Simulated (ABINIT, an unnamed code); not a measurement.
# Calculated records

**GeTe3Pb (Pm-3m): phonons by linear response**

It takes space group Pm-3m (No. 221, cubic). Conventional cell: a = 5.333 Å, b = 5.333 Å, c = 5.333 Å, α = 90.00°, β = 90.00°, γ = 90.00°. Nearest to Pb lie 12 Te at 3.77 Å. Ge has 6 Te at 2.67 Å nearest. Nearest to Te lie 2 Ge at 2.67 Å. Farther neighbours and most contacts between anions are not listed.

```
Pb Ge Te
1.0
     5.33298    0.00000    0.00000
     0.00000    5.33298    0.00000
     0.00000    0.00000    5.33298
Pb Ge Te
1 1 3
Direct
  0.00000 0.00000 0.00000
  0.50000 0.50000 0.50000
  0.50000 0.50000 0.00000
  0.50000 0.00000 0.50000
  0.00000 0.50000 0.50000
```

* method: DFT LDA, scalar-relativistic, plane waves, HGH norm-conserving pseudopotentials
* program: ABINIT 10.8.3
* settings of one run: cutoff 20 Ha, 4×4×4 k-mesh, nonlocal form spherical harmonics, methfessel-paxton occupations, smearing width 0.01 Ha, tolvrs 1.00e-10, 2×2×2 q-mesh
* notes: The structure was built from a prototype and need not be the compound’s stable phase. The program’s warnings: Pseudopotential file pspxc: 1, not equal TO input ixc: 7 
 and ASR/=0 not allowed with q/=0 => ASR reset to 0 locally 
. The most unstable solved mode lies at q = (0.5, 0.5, 0.5), on the zone boundary, so the distortion that it points to doubles the cell. These are harmonic frequencies at zero temperature: anharmonic shifts and linewidths and thermal expansion are left out. Spin-orbit coupling is left out, which can matter for the heavy elements here. The HGH files keep few electrons and have no core correction, which is cheap but rough for Ge and Pb. In a metal the frequencies hang on the k mesh and the smearing, most of all near Kohn anomalies.
* space group after relaxation: Pm-3m
* volume per atom: 30.3 Å³
* highest optical zone-centre mode (no LO-TO term): 165.9 cm⁻¹
* lowest optical zone-centre mode: -90.0 cm⁻¹
* q mesh: 2×2×2
* lowest mode on the q mesh (acoustic ones at the zone centre apart): -100.8 cm⁻¹
* imaginary modes on the q mesh: yes

GeTe3Pb (Pm-3m) is unstable: a mode solved on the 2×2×2 mesh is imaginary, 101i cm⁻¹; its spectrum reaches 171 cm⁻¹. At the LDA level the optical modes of GeTe3Pb (Pm-3m) at the zone centre run from 90i to 166 cm⁻¹, so the structure is a saddle point, with 9 modes beyond 10i cm⁻¹ there.

Wall times in the study that this comes from, which may hold more runs than are used here (LDA, GeTe3Pb, 5 atoms), on shared hosts:

| program | run | k-mesh | cutoff | q-mesh | hardware | wall time |
| --- | --- | --- | --- | --- | --- | --- |
| unnamed code | SCF | 4×4×4 | 1120 eV | – | 4 threads of Arm Neoverse N1 | 7.9 s |
| unnamed code | cell relaxation | 6×6×6 | 1120 eV | – | 4 threads of Arm Neoverse N1 | 43 s |

Each time is that of one step. Some steps read the files of earlier runs, which need not all be listed here.

[Host names and launcher messages were left out of these logs when they were recorded.]

[Logs are printed without paths, hosts, clocks, repeated set-up lines and the standing remarks that a program may print on its own settings, such as how far it seeks lower states.]

[Hosts, paths, dates, database ids (printed as entryN), source tags and the programs' standing remarks are cut or masked in the printed files.]
